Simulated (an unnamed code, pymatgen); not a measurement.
**What cell gives these lines?**

The list is the powder pattern of one crystalline phase, taken with X-rays of λ = 0.4592 Å. It contains In and Li. Its calculated density is 2.28 g/cm³.

Calculated pattern (pymatgen): kinematic powder X-ray diffraction, neutral independent atoms without anomalous dispersion, Lorentz-polarisation factor of an unpolarised beam without monochromator, no thermal factor. In this Laue class inequivalent planes fall at the same angle; a line is named by one strong member, which may differ between radiations. Listed are lines of intensity 1 or more between 1° and 20°, the first 20.

2θ in degrees (relative intensity): 2.159 (100), 4.318 (23), 6.479 (9.3), 8.642 (4.5), 9.715 (11), 9.795 (10), 10.109 (10), 10.338 (14), 10.809 (4.0), 10.926 (7.6), 11.278 (7.3), 12.081 (8.9), 12.526 (5.4), 12.979 (1.7), 13.490 (4.6), 14.003 (3.9), 15.083 (3.2), 15.154 (1.1), 15.645 (2.7), 16.809 (2.3)

**Task.** Index the lines, give the cell and say what the absences tell of the space group.

The lines index on hexagonal axes, where 1/d² = 4(h² + hk + k²)/(3a²) + l²/c². Least squares over the listed lines gives 4/(3a²) = 0.135277 and 1/c² = 0.000748 Å⁻².

```
2θ (°)  1/d² obs     hkl  1/d² calc
 2.159   0.00673     003    0.00673
 4.318   0.02692     006    0.02692
 6.479   0.06058     009    0.06058
 8.642   0.10769  0 0 12    0.10769
 9.715   0.13602     101    0.13602
 9.795   0.13826     012    0.13827
10.109   0.14724     104    0.14724
10.338   0.15397     015    0.15397
10.809   0.16828  0 0 15    0.16827
10.926   0.17193     107    0.17192
11.278   0.18315     018    0.18314
12.081   0.21006  1 0 10    0.21006
12.526   0.22576  0 1 11    0.22577
12.979   0.24231  0 0 18    0.24231
13.490   0.26168  1 0 13    0.26167
14.003   0.28186  0 1 14    0.28186
15.083   0.32675  1 0 16    0.32673
15.154   0.32982  0 0 21    0.32981
15.645   0.35140  0 1 17    0.35141
16.809   0.40524  1 0 19    0.40526
```

Cell: a = 3.139 Å, c = 36.567 Å; volume 312.1 Å³.

All indices obey -h+k+l=3n, so the lattice is rhombohedrally centred (R). The space group sets no further condition on zones or rows. Absences alone leave R3, R-3, R32, R3m and R-3m; intensities must choose among them.

The cell's mass is ρV/1.6605 = 428 u, which 3 × Li4In (142.58 u each) matches.

Structure used (Li4In, R-3m (no. 166)):

| site | atom | x | y | z |
| --- | --- | --- | --- | --- |
| 3a | In | 0 | 0 | 0 |
| 6c | Li | 2/3 | 1/3 | 0.7308 |
| 6c | Li | 0 | 0 | 0.7991 |

A made-up structure: cell and coordinates come from a PBEsol relaxation of a made-up starting structure.

Run times and hardware (Li4In), all on 4 threads of Arm Neoverse V2, shared host:

| program | run | level | atoms | k-mesh | cutoff | wall time |
| --- | --- | --- | --- | --- | --- | --- |
| pymatgen | X-ray powder pattern | – | – | – | – | 1.2 s |
| unnamed code | cell relaxation | PBEsol | 5 | 10×10×10 | 420 eV | 12 s |

[Logs are printed without paths, hosts, clocks, repeated set-up lines and the standing remarks that a program may print on its own settings, such as how far it seeks lower states.]

[A formula made up here can match a known compound.]
